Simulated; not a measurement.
## Lattice dynamics of Tl2S (model cell, started as antifluorite)

Wanted: phonon frequencies of Tl2S (model cell, started as antifluorite) and what follows from them.

Calculated with an electronic-structure code; DFT LDA, scalar-relativistic, plane waves, PAW.

The structure was built from a prototype and need not be the compound's stable phase.

## (1) Set-up

The structure is cubic, space group Fm-3m (No. 225). Conventional cell: a = 7.405 Å, b = 7.405 Å, c = 7.405 Å, α = 90.00°, β = 90.00°, γ = 90.00°. Nearest to S lie 8 Tl at 3.21 Å. Nearest to Tl lie 4 S at 3.21 Å. Farther neighbours and most contacts between anions are not listed.

## (2) Relaxation, smearing width 0.02 eV

Harmonic phonons are second derivatives at a point where the forces vanish, and they are wanted at zero stress, so atoms and cell are relaxed first.

Input file input.yaml:

```yaml
crystal:
  lattice:
    - [0.0, 3.70243, 3.70243]
    - [3.70243, 0.0, 3.70243]
    - [3.70243, 3.70243, 0.0]
  atoms:
    - { symbol: S, position: [0.0, 0.0, 0.0] }
    - { symbol: Tl, position: [0.25, 0.25, 0.25] }
    - { symbol: Tl, position: [0.75, 0.75, 0.75] }
kpoints:
  mp_grid: { grid: [8, 8, 8] }
hamiltonian:
  xc: lda
scf:
  occupations: { method: gaussian, width: 0.02 }
output:
  forces: true
  stress: true
  eigenvalues: true
relax:
  adjacent_minimum: "off"
  f_tol: 0.005
  max_steps: 80
  cell: { stress_tol: 0.05 }
```

Command:

```bash
$ dft run input.yaml --threads 4 --pin off --max-ram 7168MiB --backend cpu --events-out ev --progress --plain --runs-dir out
```

Numbers of over 12 decimals in the logs are rounded to 6 here.

What it wrote:

```text
Engine: dft, x86_64-unknown-linux-gnu
Pseudopotentials: kind: paw
Pseudopotential: S, paw, valence charge 6, recommended cutoff 420 eV (normal), S.paw
Pseudopotential: Tl, paw, valence charge 13, recommended cutoff 420 eV (normal), Tl.paw
Functional definition: SPW92
  exchange = slater_x
  correlation = pw_c
Crystal: 3 atoms, lattice volume = 101.506 Å³
Basis set: ecut = 420 eV, 1989 PW (Γ)
Bands: 20, of which v1, the nominal top of the filled ones, is band 16 counted from 1 (15 counted from 0)
Symmetry: 48 space group operations
Space group: Fm-3m (ITA 225), of the structure as read, at distance tolerance 4.7e-5 Å
k-points: 29 of 512
Non-local potential: S, projectors of the file, l = 0: 2, l = 1: 2, l = 2: 2
Non-local potential: Tl, projectors of the file, l = 0: 2, l = 1: 2, l = 2: 2, l = 3: 1
PAW form: soft (Blöchl's): semilocal exchange-correlation on the pseudo side does not see the compensation charge
PAW frozen core: S, regenerated for the run's functional, and the local potential with it (the file was generated under x = pbe(κ = 0.804, μ = 0.219515), c = pbe(β = 0.066725))
PAW frozen core: Tl, regenerated for the run's functional, and the local potential with it (the file was generated under x = pbe(κ = 0.804, μ = 0.219515), c = pbe(β = 0.066725))
PAW one-centre angular grid: S, 110 points (default); XC on 64 Gauss nodes
PAW one-centre angular grid: Tl, 590 points (default); XC on 64 Gauss nodes
Initial density: superposition of atomic densities (neutral atoms: chi_scale 0, normalization atom), corrected by the library's trained network
Initial wavefunctions: pseudopotential atomic-orbital guess
Functional: x = slater, c = lda
SCF iter   1: F=—  HF=-23162.975080 eV  |F-HF|=—  |Δ(HF+E_count)|=         —  Δρ=6.71e-3  dr2=9.77e-2  ethr=1.77e-3  ⟨swp⟩=6.1  Hψ=2599  notcnv=0
preconditioner: auto → LDOS  [metal: Δε(μ)=0.008 eV  Ē_g=11.265 eV  σ=0.020 eV  W_gap=0.23  n_scr=14 (ndim 8)  ℏωp=20.8 eV  f_vac=0.087  D(μ)=2.54/eV (n_scr^D=14)  β→1.0]
SCF iter   2: F=—  HF=-23162.956856 eV  |F-HF|=—  |Δ(HF+E_count)|=   1.82e-2  Δρ=3.26e-3  dr2=1.80e-2  ethr=3.05e-4  ⟨swp⟩=2.9  Hψ=1373  notcnv=0
preconditioner: auto → none  [insulator: Δε(μ)=0.112 eV  Ē_g=11.374 eV  σ=0.020 eV  W_gap=1.00  n_scr=14 (ndim 8)  ℏωp=20.8 eV  f_vac=0.087  D(μ)=0.00/eV (n_scr^D=0)  ε∞_Penn≈4.4  β→0.5]
SCF iter   3: F=—  HF=-23162.960159 eV  |F-HF|=—  |Δ(HF+E_count)|=   3.30e-3  Δρ=3.91e-3  dr2=3.80e-2  ethr=5.62e-5  ⟨swp⟩=3.0  Hψ=1271  notcnv=0
SCF iter   4: F=—  HF=-23162.951174 eV  |F-HF|=—  |Δ(HF+E_count)|=   8.99e-3  Δρ=2.27e-4  dr2=3.01e-5  ethr=5.62e-5  ⟨swp⟩=2.5  Hψ=1015  notcnv=0
SCF iter   5: F=—  HF=-23162.951175 eV  |F-HF|=—  |Δ(HF+E_count)|=   1.17e-6  Δρ=4.79e-5  dr2=4.77e-6  ethr=9.39e-8  ⟨swp⟩=2.0  Hψ=1188  notcnv=0
SCF iter   6: F=-23162.951174 eV  HF=-23162.951174 eV  |F-HF|=4.33e-9  |Δ(HF+E_count)|=   5.87e-7  Δρ=6.86e-6  dr2=2.34e-8  ethr=3.13e-10  ⟨swp⟩=4.0  Hψ=2365  notcnv=0
SCF 1 converged in 6 iterations: F = -23162.951174 eV  dr2 = 2.34e-8
  greatest PAW one-centre occupation: 0.965 electrons in one spin orbital (limit 2), on the Tl atom at site 2 (counted from 0), in its partial waves of l = 2
relax step   1: F+E_penalty+E_count = -23162.95117444 eV  Δ(F+E_penalty+E_count) = +0.000e0 eV  max|allowed force component| = 1.850e-17 eV/Å  Δτ_max = 0.0000 Å  P = -3.690 GPa  Ω = 101.506 Å³  (6 SCF iters, dr2 threshold 1.00e-7 eV, accepted)
Crystal: 3 atoms, lattice volume = 91.062 Å³
Basis set: ecut = 420 eV, 1807 PW (Γ)
Initial density: handed on by an earlier stage of this run
Initial wavefunctions: those handed on with the density
iter 1 solved again at ethr=6.54e-5 eV; its pass at ethr=3.10e-3 eV (dr2=2.09e-2 eV) is discarded
SCF iter   1: F=—  HF=-23163.134067 eV  |F-HF|=—  |Δ(HF+E_count)|=         —  Δρ=3.21e-3  dr2=2.18e-2  ethr=6.54e-5  ⟨swp⟩=1.0  Hψ=3380  notcnv=0
preconditioner: auto → none  [insulator: Δε(μ)=0.131 eV  Ē_g=11.547 eV  σ=0.020 eV  W_gap=1.00  n_scr=14 (ndim 8)  ℏωp=22.0 eV  f_vac=0.062  D(μ)=0.00/eV (n_scr^D=0)  ε∞_Penn≈4.6]
SCF iter   2: F=—  HF=-23163.132320 eV  |F-HF|=—  |Δ(HF+E_count)|=   1.75e-3  Δρ=2.85e-3  dr2=1.50e-2  ethr=6.54e-5  ⟨swp⟩=2.8  Hψ=1206  notcnv=0
SCF iter   3: F=—  HF=-23163.128965 eV  |F-HF|=—  |Δ(HF+E_count)|=   3.36e-3  Δρ=6.79e-4  dr2=3.72e-4  ethr=4.68e-5  ⟨swp⟩=2.0  Hψ=787  notcnv=0
SCF iter   4: F=—  HF=-23163.128923 eV  |F-HF|=—  |Δ(HF+E_count)|=   4.20e-5  Δρ=1.14e-4  dr2=8.63e-6  ethr=1.16e-6  ⟨swp⟩=2.3  Hψ=934  notcnv=0
SCF iter   5: F=—  HF=-23163.128923 eV  |F-HF|=—  |Δ(HF+E_count)|=   4.36e-8  Δρ=2.30e-5  dr2=3.20e-7  ethr=2.70e-8  ⟨swp⟩=2.7  Hψ=1054  notcnv=0
SCF iter   6: F=-23163.128923 eV  HF=-23163.128923 eV  |F-HF|=3.12e-9  |Δ(HF+E_count)|=   1.01e-7  Δρ=1.43e-6  dr2=3.92e-9  ethr=9.37e-10  ⟨swp⟩=4.0  Hψ=1777  notcnv=0
SCF 2 converged in 6 iterations: F = -23163.128923 eV  dr2 = 3.92e-9
  greatest PAW one-centre occupation: 0.964 electrons in one spin orbital (limit 2), on the Tl atom at site 2 (counted from 0), in its partial waves of l = 2
relax step   2: F+E_penalty+E_count = -23163.12892292 eV  Δ(F+E_penalty+E_count) = -1.777e-1 eV  max|allowed force component| = 2.421e-16 eV/Å  Δτ_max = 0.0000 Å  P = -1.522 GPa  Ω = 91.062 Å³  energy of the carried Pulay correction = +1.373e-3 eV  (6 SCF iters, dr2 threshold 3.00e-7 eV, accepted)
Crystal: 3 atoms, lattice volume = 84.938 Å³
Basis set: ecut = 420 eV, 1639 PW (Γ)
iter 1 solved again at ethr=8.51e-6 eV; its pass at ethr=3.10e-3 eV (dr2=2.72e-3 eV) is discarded
SCF iter   1: F=—  HF=-23163.146510 eV  |F-HF|=—  |Δ(HF+E_count)|=         —  Δρ=1.52e-3  dr2=2.94e-3  ethr=8.51e-6  ⟨swp⟩=1.7  Hψ=3431  notcnv=0
preconditioner: auto → none  [insulator: Δε(μ)=0.070 eV  Ē_g=11.725 eV  σ=0.020 eV  W_gap=0.99  n_scr=14 (ndim 8)  ℏωp=22.8 eV  f_vac=0.053  D(μ)=0.07/eV (n_scr^D=0)  ε∞_Penn≈4.8]
SCF iter   2: F=—  HF=-23163.146112 eV  |F-HF|=—  |Δ(HF+E_count)|=   3.97e-4  Δρ=9.57e-4  dr2=1.19e-3  ethr=8.51e-6  ⟨swp⟩=2.0  Hψ=1092  notcnv=0
SCF iter   3: F=—  HF=-23163.145860 eV  |F-HF|=—  |Δ(HF+E_count)|=   2.52e-4  Δρ=3.70e-4  dr2=1.27e-4  ethr=3.72e-6  ⟨swp⟩=2.0  Hψ=782  notcnv=0
SCF iter   4: F=—  HF=-23163.145851 eV  |F-HF|=—  |Δ(HF+E_count)|=   8.60e-6  Δρ=1.11e-4  dr2=7.99e-6  ethr=3.98e-7  ⟨swp⟩=1.5  Hψ=598  notcnv=0
SCF iter   5: F=-23163.145852 eV  HF=-23163.145852 eV  |F-HF|=6.49e-8  |Δ(HF+E_count)|=   6.20e-7  Δρ=1.71e-5  dr2=1.49e-7  ethr=9.37e-10  ⟨swp⟩=3.0  Hψ=2460  notcnv=0
SCF 3 converged in 5 iterations: F = -23163.145852 eV  dr2 = 1.49e-7
relax step   3: F+E_penalty+E_count = -23163.14585210 eV  Δ(F+E_penalty+E_count) = -1.693e-2 eV  max|allowed force component| = 4.934e-17 eV/Å  Δτ_max = 0.0000 Å  P = +0.842 GPa  Ω = 84.938 Å³  energy of the carried Pulay correction = +2.250e-3 eV  (5 SCF iters, dr2 threshold 3.00e-7 eV, accepted)
[...]
relax step   4: F+E_penalty+E_count = -23163.15041472 eV  Δ(F+E_penalty+E_count) = -4.563e-3 eV  max|allowed force component| = 7.710e-17 eV/Å  Δτ_max = 0.0000 Å  P = -0.073 GPa  Ω = 87.023 Å³  energy of the carried Pulay correction = +1.945e-3 eV  (5 SCF iters, dr2 threshold 3.00e-7 eV, accepted)
[...]
relax step   5: F+E_penalty+E_count = -23163.15047914 eV  Δ(F+E_penalty+E_count) = -6.442e-5 eV  max|allowed force component| = 1.665e-16 eV/Å  Δτ_max = 0.0000 Å  P = -0.003 GPa  Ω = 86.853 Å³  energy of the carried Pulay correction = +1.969e-3 eV  (4 SCF iters, dr2 threshold 1.32e-8 eV, accepted)
Initial wavefunctions: pseudopotential atomic-orbital guess (no wavefunctions were taken with the density)
iter 1 solved again at ethr=3.84e-8 eV; its pass at ethr=3.10e-3 eV (dr2=1.23e-5 eV) is discarded
SCF iter   1: F=—  HF=-23163.148848 eV  |F-HF|=—  |Δ(HF+E_count)|=         —  Δρ=1.65e-4  dr2=3.75e-6  ethr=3.84e-8  ⟨swp⟩=3.0  Hψ=4407  notcnv=0
preconditioner: auto → none  [insulator: Δε(μ)=0.081 eV  Ē_g=11.674 eV  σ=0.020 eV  W_gap=1.00  n_scr=14 (ndim 8)  ℏωp=22.5 eV  f_vac=0.060  D(μ)=0.02/eV (n_scr^D=0)  ε∞_Penn≈4.7]
SCF iter   2: F=—  HF=-23163.148846 eV  |F-HF|=—  |Δ(HF+E_count)|=   2.66e-6  Δρ=7.93e-5  dr2=7.55e-7  ethr=1.17e-8  ⟨swp⟩=2.0  Hψ=870  notcnv=0
SCF iter   3: F=—  HF=-23163.148848 eV  |F-HF|=—  |Δ(HF+E_count)|=   1.95e-6  Δρ=1.95e-5  dr2=2.01e-7  ethr=2.36e-9  ⟨swp⟩=2.0  Hψ=729  notcnv=0
SCF iter   4: F=—  HF=-23163.148848 eV  |F-HF|=—  |Δ(HF+E_count)|=   1.17e-8  Δρ=7.28e-6  dr2=7.89e-8  ethr=6.29e-10  ⟨swp⟩=2.3  Hψ=1044  notcnv=0
SCF iter   5: F=—  HF=-23163.148848 eV  |F-HF|=—  |Δ(HF+E_count)|=   1.66e-8  Δρ=2.02e-6  dr2=3.51e-9  ethr=2.47e-10  ⟨swp⟩=1.9  Hψ=652  notcnv=0
SCF iter   6: F=-23163.148848 eV  HF=-23163.148848 eV  |F-HF|=2.55e-11  |Δ(HF+E_count)|=  4.04e-10  Δρ=2.18e-7  dr2=2.77e-11  ethr=1.00e-12  ⟨swp⟩=4.6  Hψ=3136  notcnv=0
SCF 6 converged in 6 iterations: F = -23163.148848 eV  dr2 = 2.77e-11
relax step   6: F+E_penalty+E_count = -23163.14884769 eV  Δ(F+E_penalty+E_count) = +1.631e-3 eV  max|allowed force component| = 8.635e-17 eV/Å  Δτ_max = 0.0000 Å  P = -0.014 GPa  Ω = 86.853 Å³  stress off target by 1.37e-2 GPa  SCF on the basis re-selected at this cell (its energy is not comparable with the rows above)  (6 SCF iters)
basis re-selected at this cell: Δ(F+E_penalty+E_count) = +1.631e-3 eV, ΔP = -0.011 GPa vs the last step (what re-selecting the basis moved, of the pressure what is left beyond the Pulay correction that the steps carried, after the strain that the cell walked since its last selection, with what the two solves' SCF thresholds leave and, on support functions, any second-order correction that the steps lacked; it is no m [...]
SCF converged after 6 iterations
Free energy (F): -23163.148848 eV
Harris-Foulkes:  -23163.148848 eV  (|F-HF|=2.55e-11)
Internal energy: -23163.148843 eV  (E = F + TS)
E sigma→0 (E₀):  -23163.148845 eV
Entropy (-TS):   -0.000005 eV (-0.002 meV/atom)
Fermi energy:    7.507009 eV
--- Per-component energies (eV) ---
  E_band       = -43.732482
  E_kinetic    = 771.067428
  E_local      = -2159.270727  (includes V_loc(G=0)·N_el)
  E_nonlocal   = 673.439187
  E_hartree    = 797.882401
  E_xc         = -554.467893
  E_vxc        = -374.023194  (∫ρ·V_xc dr)
  E_paw        = -20301.996970  (= ΣΔE_a)
  E_vpaw       = -550.710061  (= ΣTr[D̂ρ^β])
  E_aug_tail   = 0.000066  (compensation charges beyond the density's cutoff)
  E_ewald      = -2389.672411
  E_core_change = -0.129924  (= ΣΔE_core)
  E_smearing   = -0.000005  (= −TS)
  E_closure    = 0.000000  (closes the sum)
  Σ components = -23163.148848   (vs F -23163.148848, Δ=0.00e0)
--- Forces (eV/Å), atoms counted from 1 ---
  atom   1  S     -0.00000000    -0.00000000     0.00000000
  atom   2  Tl     0.00000000     0.00000000    -0.00000000
  atom   3  Tl    -0.00000000    -0.00000000     0.00000000
  max |Σ_I F_I| component: 2.78e-17 eV/Å
--- Stress (GPa, compression-positive) ---
       -0.013675      -0.000000      -0.000000
       -0.000000      -0.013675      -0.000000
       -0.000000      -0.000000      -0.013675
  P = ⅓ Tr σ = -0.0137 GPa (-0.137 kbar)
--- Band table (eV; the first three rows and the last of 29) ---
  k-point 0: bands = [... 12 lower, 4.8389, 5.3239, 5.3239, 5.3239, 8.4415, 8.4415, 8.4415, 13.1640]
  k-point 1: bands = [... 12 lower, 4.2565, 5.2280, 5.2280, 5.5006, 8.6475, 8.6475, 9.2189, 12.6094]
  k-point 2: bands = [... 12 lower, 3.1856, 5.0344, 5.0344, 6.2000, 9.0705, 9.0705, 10.2008, 12.2417]
  k-point 28: bands = [... 12 lower, 1.0807, 3.6259, 6.5183, 6.5183, 8.2594, 8.9713, 11.8732, 11.8732]
--- Relaxed structure (5 steps of the walk, 5 accepted, 1 SCFs on fresh bases) ---
  F+E_penalty+E_count = -23163.14884769 eV   max|allowed force component| = 8.635e-17 eV/Å   (the final SCF, on the basis selected at the relaxed cell)
  cell:  # Å, volume = 86.8533 Å³
    - [0, 3.514947, 3.514947]
    - [3.514947, 0, 3.514947]
    - [3.514947, 3.514947, 0]
  atoms:
    - { symbol: S, position: [0, 0, 0] }
    - { symbol: Tl, position: [0.25, 0.25, 0.25] }
    - { symbol: Tl, position: [0.75, 0.75, 0.75] }
```

The job ended after 9.7 s (4 threads of AMD EPYC 7R43, shared host; peak memory 0.44 GiB).

Step by step:

| step | energy less that of the first step (eV) | largest force component (eV/Å) | pressure (GPa) | volume (Å³) |
| --- | --- | --- | --- | --- |
| 1 | 0.0000 | 0.0000 | -3.69 | 101.51 |
| 2 | -0.1777 | 0.0000 | -1.52 | 91.06 |
| 3 | -0.1947 | 0.0000 | 0.84 | 84.94 |
| 4 | -0.1992 | 0.0000 | -0.07 | 87.02 |
| 5 | -0.1993 | 0.0000 | 0.00 | 86.85 |
| 6* | -0.1977 | 0.0000 | -0.01 | 86.85 |

Relaxation steps marked * repeat the geometry before them on a plane-wave basis chosen anew for their cell, so energy and pressure can jump there.

Forces are held to the 48 operations that the run works with; a distortion that breaks them can't arise in this run.

| conventional cell, symmetrised | before | after | change |
| --- | --- | --- | --- |
| a (Å) | 7.405 | 7.030 | -5.1 % |
| b (Å) | 7.405 | 7.030 | -5.1 % |
| c (Å) | 7.405 | 7.030 | -5.1 % |
| volume (Å³/atom) | 33.84 | 28.95 | -14.4 % |

The relaxed structure:

```
S Tl
1.0
     0.00000    3.51495    3.51495
     3.51495    0.00000    3.51495
     3.51495    3.51495    0.00000
S Tl
1 2
Direct
  0.00000 0.00000 0.00000
  0.25000 0.25000 0.25000
  0.75000 0.75000 0.75000
```

This step gave:

- pressure: -0.01367 GPa
- volume per atom: 28.95 Å³
- gap on the k-mesh: 0.08151 eV
- direct gap on mesh: 0.2371 eV

In this step the volume went from 33.84 to 28.95 Å³/atom.

## (3) Bringing the structure to rest, smearing width 0.01 eV

The relaxation is repeated from its end, on the mesh and smearing that suit the cell and gap now reached.

input.yaml, the sections that differ from step 2:

```yaml
crystal:
  lattice:
    - [0.0, 3.5149474524, 3.5149474524]
    - [3.5149474524, 0.0, 3.5149474524]
    - [3.5149474524, 3.5149474524, 0.0]
  atoms:
    - { symbol: S, position: [0.0, 0.0, 0.0] }
    - { symbol: Tl, position: [0.25, 0.25, 0.25] }
    - { symbol: Tl, position: [0.75, 0.75, 0.75] }
scf:
  occupations: { method: gaussian, width: 0.01 }
output:
  forces: true
  stress: true
  eigenvalues: true
  write_density: true
  write_potential: true
  elf: true
  volumetric_format: npy
# kpoints, hamiltonian, relax: as in step 2
```

What it wrote:

```text
[...]
Crystal: 3 atoms, lattice volume = 86.853 Å³
Basis set: ecut = 420 eV, 1687 PW (Γ)
Bands: 20, of which v1, the nominal top of the filled ones, is band 16 counted from 1 (15 counted from 0)
Symmetry: 48 space group operations
[...]
k-points: 29 of 512
[...]
--- Relaxed structure (1 steps of the walk, 1 accepted, 1 SCFs on fresh bases) ---
[...]
cell:  # Å, volume = 86.8533 Å³
    - [0.0, 3.5149474524, 3.5149474524]
    - [3.5149474524, 0.0, 3.5149474524]
    - [3.5149474524, 3.5149474524, 0.0]
  atoms:
    - { symbol: S, position: [0.0, 0.0, 0.0] }
    - { symbol: Tl, position: [0.25, 0.25, 0.25] }
    - { symbol: Tl, position: [0.75, 0.75, 0.75] }
[key lines of the parts left out:]
SCF converged after 4 iterations
Free energy (F): -23163.148847 eV
Fermi energy:    7.508802 eV
P = ⅓ Tr σ = -0.0136 GPa (-0.136 kbar)
```

Run time: 4.1 s. Hardware: 4 threads; peak memory 0.42 GiB; 11 s of CPU time.

Little changed from the start: no atom moved by 0.005 Å and no cell edge by 0.1 %.

This step gave:

```yaml
pressure: -0.01361 GPa
```

In this step the volume went from 28.95 to 28.95 Å³/atom.

## (4) Relaxing to small forces for the phonons

Phonons need a cell at rest on their own settings, so the relaxation is repeated with tight tolerances on forces and stress, using the mesh and the filling of the phonon run that follows.

input.yaml, the sections that differ from step 3:

```yaml
output:
  forces: true
  stress: true
  eigenvalues: true
relax:
  adjacent_minimum: "off"
  f_tol: 0.001
  max_steps: 60
  cell: { stress_tol: 0.01 }
# crystal, kpoints, hamiltonian, scf: as in step 3
```

What it wrote:

```text
[...]
Crystal: 3 atoms, lattice volume = 86.853 Å³
Basis set: ecut = 420 eV, 1687 PW (Γ)
Bands: 20, of which v1, the nominal top of the filled ones, is band 16 counted from 1 (15 counted from 0)
Symmetry: 48 space group operations
[...]
k-points: 29 of 512
[...]
k-point 28: bands = [... 12 lower, 1.0841, 3.6286, 6.5231, 6.5231, 8.2640, 8.9758, 11.8788, 11.8788]
--- Relaxed structure (2 steps of the walk, 2 accepted, 1 SCFs on fresh bases) ---
[...]
cell:  # Å, volume = 86.8213 Å³
    - [0, 3.514515, 3.514515]
    - [3.514515, 0, 3.514515]
    - [3.514515, 3.514515, 0]
  atoms:
    - { symbol: S, position: [0, 0, 0] }
    - { symbol: Tl, position: [0.25, 0.25, 0.25] }
    - { symbol: Tl, position: [0.75, 0.75, 0.75] }
[key lines of the parts left out:]
SCF converged after 5 iterations
Free energy (F): -23163.148854 eV
Fermi energy:    7.514179 eV
P = ⅓ Tr σ = -0.0004 GPa (-0.004 kbar)
```

It took 5.1 s on 4 threads; peak memory 0.41 GiB.

Little changed from the start: no atom moved by 0.005 Å and no cell edge by 0.1 %.

Numbers from this step:

```
pressure           : -3.78e-4 GPa
gap on the k-mesh  : 0.08124 eV
volume per atom    : 28.94 Å³
direct gap on mesh : 0.2383 eV
```

The forces vanish by symmetry and the pressure is 0.000 GPa, within the tolerances set. The cell now holds 28.94 Å³/atom.

[end of part 1 of 2]

[Logs are printed without paths, hosts, clocks, repeated set-up lines and the standing remarks that a program may print on its own settings, such as how far it seeks lower states.]

[Hosts, paths, dates, database ids (printed as entryN), source tags and the programs' standing remarks are cut or masked in the printed files.]
